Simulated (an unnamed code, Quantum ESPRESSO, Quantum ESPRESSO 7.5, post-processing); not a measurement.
## Ru(0001), 4 layers, one monolayer of Si on top sites: vacuum level and surface dipole

Aim: the work function of each face of Ru(0001), 4 layers, one monolayer of Si on top sites, and how it moves with functional, pseudopotentials and boundary condition.

Calculated with Quantum ESPRESSO 7.5; plane-wave DFT, PBE, GBRV ultrasoft pseudopotentials (geometry and cross-check by the unnamed code with PAW datasets; geometry under PBE).

Most raw output is cut from this account.

**1. The structure**

The cell holds 5 atoms: 4 Ru and 1 Si. Cell: a = 2.700 Å, b = 2.700 Å, c = 25.415 Å, α = 90.0°, β = 90.0°, γ = 60.0°. It derives from Ru. Vacuum lies along c.

**2. Geometry from the unnamed code**

A relaxation in the unnamed code fixes the structure of this slab for the runs on it.

The input, input.yaml:

```yaml
crystal:
  lattice:
    - [2.7, 0.0, 0.0]
    - [1.35, 2.3382685902, 0.0]
    - [0.0, 0.0, 25.4152]
  atoms:
    - { symbol: Ru, position: [0.6666666667, 0.6666666667, 0.3265762221] }
    - { symbol: Ru, position: [0.0, 0.0, 0.4107148478] }
    - { symbol: Ru, position: [0.6666666667, 0.6666666667, 0.4948534735] }
    - { symbol: Ru, position: [0.0, 0.0, 0.5789920992] }
    - { symbol: Si, position: [0.0, 0.0, 0.6801126885] }
kpoints:
  mp_grid: { grid: [12, 12, 1] }
hamiltonian:
  xc: pbe
scf:
  occupations: { method: fermi_dirac, width: 0.1 }
  convergence: { dr2_threshold: 1.0e-08 }
efield:
  axis: 3
  dipole_correction: true
  ramp_position: 0.97
  ramp_width: 0.04
relax:
  f_tol: 0.01
  constraints: [{ sites: [0, 1] }]
output:
  write_potential: true
  write_density: true
  volumetric_format: npy
```

Command:

```console
$ dft run input.yaml --threads 4 --pin off --max-ram 8192MiB --backend cpu --events-out ev --progress --plain --runs-dir out
```

Wall time 11 s (4 threads of Arm Neoverse V2, shared host); peak memory 0.49 GiB; 41 s of CPU time.

Step by step:

| step | energy less that of the first step (eV) | largest force component (eV/Å) |
| --- | --- | --- |
| 1 | 0.0000 | 0.7549 |
| 2 | -0.0604 | 0.2831 |
| 3 | -0.0645 | 0.0609 |
| 4 | -0.0647 | 0.0090 |

Forces are held to the 6 operations that the run works with; a distortion that breaks them can't arise in this run.

The atoms that moved most (Å):

| atom | dx | dy | dz | length |
| --- | --- | --- | --- | --- |
| Si5 | 0.000 | 0.000 | -0.163 | 0.163 |
| Ru4 | 0.000 | 0.000 | -0.013 | 0.013 |

The relaxed structure:

```xyz
5
Lattice="2.7000 0.0000 0.0000 1.3500 2.3383 0.0000 0.0000 0.0000 25.4152" Properties=species:S:1:pos:R:3
Ru    2.7000    1.5588    8.3000
Ru    0.0000    0.0000   10.4384
Ru    2.7000    1.5588   12.5725
Ru    0.0000    0.0000   14.7026
Si    0.0000    0.0000   17.1224
```

The relaxation lowers the energy by 13 meV an atom. Held were the atoms numbered 1 and 2; the forces quoted are those on the free ones.

This step gave:

| Quantity | Value |
| --- | --- |
| free energy | -24148.6945 eV |
| energy at zero smearing | -24148.6137 eV |
| smearing term TS | 0.1615 eV |
| Fermi energy | 6.240 eV |
| symmetry operations | 6 |
| work function of the upper face | 4.345 eV |
| work function of the lower face | 5.075 eV |
| dipole along the normal | 0.02549 e·Å |

**3. Self-consistent run**

The two faces differ, so the slab has a dipole. tefield with eamp = 0 and dipfield cancel the false field of the periodic images; the ramp (emaxpos, eopreg) must lie in the vacuum. pw.x drops all symmetry for this, which costs k-points.

Level of this step: plane-wave DFT, PBE, GBRV ultrasoft pseudopotentials (Quantum ESPRESSO 7.5).

The input, scf.in:

```
&control
  prefix = 'scf'
  outdir = './out'
  pseudo_dir = './pseudo'
  calculation = 'scf'
  tprnfor = .true.
  tefield = .true.
  dipfield = .true.
/
&system
  ibrav = 0
  nat = 5
  ntyp = 2
  ecutwfc = 40
  ecutrho = 200
  occupations = 'smearing'
  smearing = 'mv'
  degauss = 0.02
  edir = 3
  emaxpos = 0.97
  eopreg = 0.04
  eamp = 0.0
/
&electrons
  conv_thr = 1e-07
  mixing_beta = 0.4
  electron_maxstep = 120
  mixing_mode = 'local-TF'
/
ATOMIC_SPECIES
  Ru  101.0700  ru_pbe_v1.2.uspp.F.UPF
  Si  28.0850  si_pbe_v1.uspp.F.UPF
CELL_PARAMETERS angstrom
  2.69999999998962 0.00000000000000 0.00000000000000
  1.34999999999481 2.33826859020899 0.00000000000000
  0.00000000000000 0.00000000000000 25.41520000000000
ATOMIC_POSITIONS crystal
  Ru  0.666666666667 0.666666666667 0.326576222100
  Ru  0.000000000000 0.000000000000 0.410714847800
  Ru  0.666666666667 0.666666666667 0.494684317507
  Ru  -0.000000000000 0.000000000000 0.578498224292
  Si  -0.000000000000 0.000000000000 0.673705109655
K_POINTS automatic
  12 12 1 0 0 0
```

Command:

```console
$ OMP_NUM_THREADS=1 mpirun -n 4 pw.x -nk 4 -in scf.in > scf.out
```

The run ended without convergence. The estimated SCF accuracy went from 1.44e+03 Ry in the first cycle kept to 24.2 Ry at best and 88.7 Ry in the last.

More iterations help only where the error still falls; otherwise the mixing, the start or the set-up has to change.

**4. Self-consistent run: open boundaries by the effective screening medium**

Open boundaries by another road: assume_isolated = 'esm' with bc1, the slab centred on z = 0.

The input, esm.in:

```
&control
  prefix = 'esm'
  outdir = './out'
  pseudo_dir = './pseudo'
  calculation = 'scf'
  tprnfor = .true.
/
&system
  ibrav = 0
  nat = 5
  ntyp = 2
  ecutwfc = 40
  ecutrho = 200
  occupations = 'smearing'
  smearing = 'mv'
  degauss = 0.02
  assume_isolated = 'esm'
  esm_bc = 'bc1'
/
&electrons
  conv_thr = 1e-07
  mixing_beta = 0.4
  electron_maxstep = 120
  mixing_mode = 'local-TF'
/
ATOMIC_SPECIES
  Ru  101.0700  ru_pbe_v1.2.uspp.F.UPF
  Si  28.0850  si_pbe_v1.uspp.F.UPF
CELL_PARAMETERS angstrom
  2.69999999998962 0.00000000000000 0.00000000000000
  1.34999999999481 2.33826859020899 0.00000000000000
  0.00000000000000 0.00000000000000 25.41520000000000
ATOMIC_POSITIONS crystal
  Ru  0.666666666667 0.666666666667 -0.173564443777
  Ru  0.000000000000 0.000000000000 -0.089425818077
  Ru  0.666666666667 0.666666666667 -0.005456348371
  Ru  -0.000000000000 0.000000000000 0.078357558415
  Si  -0.000000000000 0.000000000000 0.173564443777
K_POINTS automatic
  12 12 1 0 0 0
```

Command:

```console
$ OMP_NUM_THREADS=1 mpirun -n 4 pw.x -nk 4 -in esm.in > esm.out
```

Numbers from this step:

```
free energy                                                    : -10700.7171 eV
Fermi energy                                                   : -4.723 eV
vacuum line at the lower end of the cell, over the Fermi level : 5.114 eV
vacuum line at the upper end of the cell, over the Fermi level : 4.331 eV
```

The potential energy, planar mean oscillates, so the rows of the table below give means over windows of 2.15 Å about each position, cut where the curve ends. Its maxima inside the range that stand out by 2 % of the span (Å: eV): -3.4: -1.85, -1.2: -2.11, 0.9: -2.07, 3.3: 0.770. Its minima: -4.4: -48.8, -2.3: -49.2, -0.1: -49.1, 2.0: -48.6, 4.4: -17.6.

Electrostatic potential energy of an electron; zero at the Fermi level. The potential energy, planar mean by z; means over each step:

| z (Å) | potential energy, planar mean (eV) |
| --- | --- |
| -11.58 | 5.11 |
| -9.43 | 5.11 |
| -7.28 | 4.99 |
| -5.12 | -15.4 |
| -2.97 | -20.2 |
| -0.82 | -20.4 |
| 1.33 | -20.2 |
| 3.48 | -7.72 |
| 5.63 | -1.27 |
| 7.78 | 4.31 |
| 9.93 | 4.33 |
| 12.08 | 4.33 |

The vacuum levels are read from the outermost 0.7 Å of the cell on either side.

The run needed 82 iterations to bring the estimated error under 1e-07 Ry; the largest force on any atom, held or free, is 0.40 eV/Å.

**5. Self-consistent run: PW91, GBRV ultrasoft**

The geometry stays; functional or pseudopotentials change.

Level of this step: plane-wave DFT, PW91, GBRV ultrasoft pseudopotentials made under PBE (Quantum ESPRESSO 7.5). input_dft overrides the functional of the files.

gbrv-pw91.in, as its differences from the input of step 4:

```diff
@@ -1,3 +1,3 @@
 &control
-  prefix = 'esm'
+  prefix = 'gbrv-pw91'
   outdir = './out'
@@ -13,2 +13,3 @@
   ecutrho = 200
+  input_dft = 'pw91'
   occupations = 'smearing'
```

Command:

```console
$ OMP_NUM_THREADS=1 mpirun -n 4 pw.x -nk 4 -in gbrv-pw91.in > gbrv-pw91.out
```

This step gave:

| Item | Value |
| --- | --- |
| free energy | -10706.5037 eV |
| Fermi energy | -4.756 eV |
| vacuum line at the lower end of the cell, over the Fermi level | 5.159 eV |
| vacuum line at the upper end of the cell, over the Fermi level | 4.352 eV |

The potential energy, planar mean oscillates, so the rows of the table below give means over windows of 2.15 Å about each position, cut where the curve ends. Its maxima inside the range that stand out by 2 % of the span (Å: eV): -3.4: -1.83, -1.2: -2.09, 0.9: -2.05, 3.3: 0.769. Its minima: -4.4: -48.7, -2.3: -49.1, -0.1: -49.0, 2.0: -48.5, 4.4: -17.5.

Electrostatic potential energy of an electron; zero at the Fermi level. Table of potential energy, planar mean by z; means over each step:

z (Å), potential energy, planar mean (eV) and a bar from the least value:
```
   -11.58        5.2 ##############################
    -9.43        5.2 ##############################
    -7.28        5.0 ##############################
    -5.12      -15.3 ######
    -2.97      -20.2 
    -0.82      -20.3 
     1.33      -20.2 
     3.48       -7.7 ###############
     5.63       -1.2 ######################
     7.78        4.3 #############################
     9.93        4.4 #############################
    12.08        4.4 #############################
```

The upper face goes from 4.331 eV (PBE, GBRV) to 4.352 eV, a change of +0.020 eV.

**6. SCF with pw.x: vdW-DF-cx, GBRV ultrasoft**

Level of this step: plane-wave DFT, vdW-DF-cx, GBRV ultrasoft pseudopotentials made under PBE (Quantum ESPRESSO 7.5). input_dft overrides the functional of the files.

gbrv-vdw-df-cx.in, as its differences from the input of step 5:

```diff
@@ -1,3 +1,3 @@
 &control
-  prefix = 'gbrv-pw91'
+  prefix = 'gbrv-vdw-df-cx'
   outdir = './out'
@@ -13,3 +13,3 @@
   ecutrho = 200
-  input_dft = 'pw91'
+  input_dft = 'vdw-df-cx'
   occupations = 'smearing'
```

Command:

```console
$ OMP_NUM_THREADS=1 mpirun -n 4 pw.x -nk 4 -in gbrv-vdw-df-cx.in > gbrv-vdw-df-cx.out
```

Numbers from this step:

| Property | Result |
| --- | --- |
| free energy | -10698.1214 eV |
| Fermi energy | -4.871 eV |
| vacuum line at the lower end of the cell, over the Fermi level | 5.306 eV |
| vacuum line at the upper end of the cell, over the Fermi level | 4.436 eV |

The potential energy, planar mean oscillates, so the rows of the table below give means over windows of 2.15 Å about each position, cut where the curve ends. Its maxima inside the range that stand out by 2 % of the span (Å: eV): -3.4: -1.71, -1.2: -1.97, 0.9: -1.93, 3.2: 0.848. Its minima: -4.4: -48.7, -2.3: -49.1, -0.1: -49.0, 2.0: -48.5, 4.4: -17.6.

Electrostatic potential energy of an electron; zero at the Fermi level. Table of potential energy, planar mean by z; means over each step:

| z (Å) | potential energy, planar mean (eV) |
| --- | --- |
| -11.58 | 5.31 |
| -9.43 | 5.31 |
| -7.28 | 5.17 |
| -5.12 | -15.3 |
| -2.97 | -20.1 |
| -0.82 | -20.3 |
| 1.33 | -20.1 |
| 3.48 | -7.65 |
| 5.63 | -1.22 |
| 7.78 | 4.41 |
| 9.93 | 4.44 |
| 12.08 | 4.44 |

The upper face goes from 4.331 eV (PBE, GBRV) to 4.436 eV, a change of +0.104 eV.

**7. SCF with pw.x: PBE, PseudoDojo norm-conserving**

Level of this step: plane-wave DFT, PBE, PseudoDojo norm-conserving pseudopotentials (Quantum ESPRESSO 7.5).

dojo-pbe.in, as its differences from the input of step 6:

```diff
@@ -1,3 +1,3 @@
 &control
-  prefix = 'gbrv-vdw-df-cx'
+  prefix = 'dojo-pbe'
   outdir = './out'
@@ -11,5 +11,4 @@
   ntyp = 2
-  ecutwfc = 40
-  ecutrho = 200
-  input_dft = 'vdw-df-cx'
+  ecutwfc = 76
+  ecutrho = 304
   occupations = 'smearing'
@@ -27,4 +26,4 @@
 ATOMIC_SPECIES
-  Ru  101.0700  ru_pbe_v1.2.uspp.F.UPF
-  Si  28.0850  si_pbe_v1.uspp.F.UPF
+  Ru  101.0700  Ru.dojo-sr-pbe-0.4.1-standard.upf
+  Si  28.0850  Si.dojo-sr-pbe-0.4.1-standard.upf
 CELL_PARAMETERS angstrom
```

Command:

```console
$ OMP_NUM_THREADS=1 mpirun -n 4 pw.x -nk 4 -in dojo-pbe.in > dojo-pbe.out
```

This step gave:

- free energy: -11115.4106 eV
- Fermi energy: -4.723 eV
- vacuum line at the lower end of the cell, over the Fermi level: 5.114 eV
- vacuum line at the upper end of the cell, over the Fermi level: 4.332 eV

Electrostatic potential energy of an electron; zero at the Fermi level. Table of potential energy, planar mean by z:

| z (Å) | potential energy, planar mean (eV) |
| --- | --- |
| -12.5 | 5.11 |
| -12.0 | 5.11 |
| -11.5 | 5.11 |
| -11.0 | 5.11 |
| -10.5 | 5.11 |
| -10.0 | 5.11 |
| -9.5 | 5.11 |
| -9.0 | 5.11 |
| -8.5 | 5.11 |
| -8.0 | 5.11 |
| -7.5 | 5.09 |
| -7.0 | 5.03 |
| -6.5 | 4.80 |
| -6.0 | 3.99 |
| -5.5 | 1.06 |
| -5.0 | -10.7 |
| -4.5 | -39.5 |
| -4.0 | -21.3 |
| -3.5 | -2.66 |
| -3.0 | -6.27 |
| -2.5 | -33.9 |
| -2.0 | -30.9 |
| -1.5 | -5.17 |
| -1.0 | -3.65 |
| -0.5 | -24.9 |
| 0.0 | -38.4 |
| 0.5 | -9.25 |
| 1.0 | -2.27 |
| 1.5 | -16.0 |
| 2.0 | -40.8 |
| 2.5 | -15.2 |
| 3.0 | -0.261 |
| 3.5 | -0.886 |
| 4.0 | -11.0 |
| 4.5 | -16.1 |
| 5.0 | -6.79 |
| 5.5 | 1.13 |
| 6.0 | 3.55 |
| 6.5 | 4.15 |
| 7.0 | 4.29 |
| 7.5 | 4.32 |
| 8.0 | 4.33 |
| 8.5 | 4.33 |
| 9.0 | 4.33 |
| 9.5 | 4.33 |
| 10.0 | 4.33 |
| 10.5 | 4.33 |
| 11.0 | 4.33 |
| 11.5 | 4.33 |
| 12.0 | 4.33 |
| 12.5 | 4.33 |

The upper face goes from 4.331 eV (PBE, GBRV) to 4.332 eV, a change of +0.000 eV.

**8. All levels side by side**

All levels:

| level | upper face (eV) | lower face (eV) | dipole (e Å) | CPU time (s) |
| --- | --- | --- | --- | --- |
| QE PBE GBRV, ESM bc1 | 4.331 | 5.114 | - | - |
| QE PW91 GBRV ultrasoft, ESM bc1 | 4.352 | 5.159 | - | - |
| QE vdW-DF-cx GBRV ultrasoft, ESM bc1 | 4.436 | 5.306 | - | - |
| QE PBE PseudoDojo norm-conserving, ESM bc1 | 4.332 | 5.114 | - | - |
| unnamed-code PBE PAW, sawtooth (time of the whole relaxation) | 4.345 | 5.075 | 0.02549 | 40.64 |

The times are CPU seconds on a shared host.

**9. Self-consistent run, with nosym = True and conv_thr = 1e-10**

A sensitivity test on the input.

Level of this step: plane-wave DFT, PBE, GBRV ultrasoft pseudopotentials (Quantum ESPRESSO 7.5).

scf.w0.in, as its differences from the input of step 3:

```diff
@@ -1,3 +1,3 @@
 &control
-  prefix = 'scf'
+  prefix = 'scf.w0'
   outdir = './out'
@@ -22,5 +22,6 @@
   eamp = 0.0
+  nosym = .true.
 /
 &electrons
-  conv_thr = 1e-07
+  conv_thr = 1e-10
   mixing_beta = 0.4
```

Command:

```console
$ OMP_NUM_THREADS=1 mpirun -n 4 pw.x -nk 4 -in scf.w0.in > scf.w0.out
```

The run ended without convergence. The estimated SCF accuracy went from 1.44e+03 Ry in the first cycle kept to 24.2 Ry at best and 88.7 Ry in the last.

More iterations help only where the error still falls; otherwise the mixing, the start or the set-up has to change.

**10. Outcome**

| Property | Result |
| --- | --- |
| covered face by ESM | 4.33 eV |
| covered face by the unnamed code | 4.34 eV |

What this shows: At the first level (PBE, GBRV ultrasoft) the work function comes to 4.33 eV on the upper face and 5.11 eV on the lower. Over the levels tried the upper face spans 4.33 eV (QE PBE GBRV, ESM bc1) to 4.44 eV (QE vdW-DF-cx GBRV ultrasoft, ESM bc1). The unnamed code ran with Fermi-Dirac smearing of 0.1 eV against cold smearing of 0.02 Ry, which alone can move a level by some tens of meV. With 12×12 points and so few layers the values hold to some 0.05 to 0.1 eV. The slab is cut at a tabulated measured bulk lattice constant, given to two decimals. A full 1×1 monolayer may not be the stable structure at this coverage.

[Logs are printed without paths, hosts, clocks, repeated set-up lines and the standing remarks that a program may print on its own settings, such as how far it seeks lower states.]

[Hosts, paths, dates, database ids (printed as entryN), source tags and the programs' standing remarks are cut or masked in the printed files.]

[Maps of the electrostatic potential energy from the unnamed code leave out the sawtooth potential of an applied field or a dipole correction, so their vacuum need not be flat; planar profiles and work functions include it.]
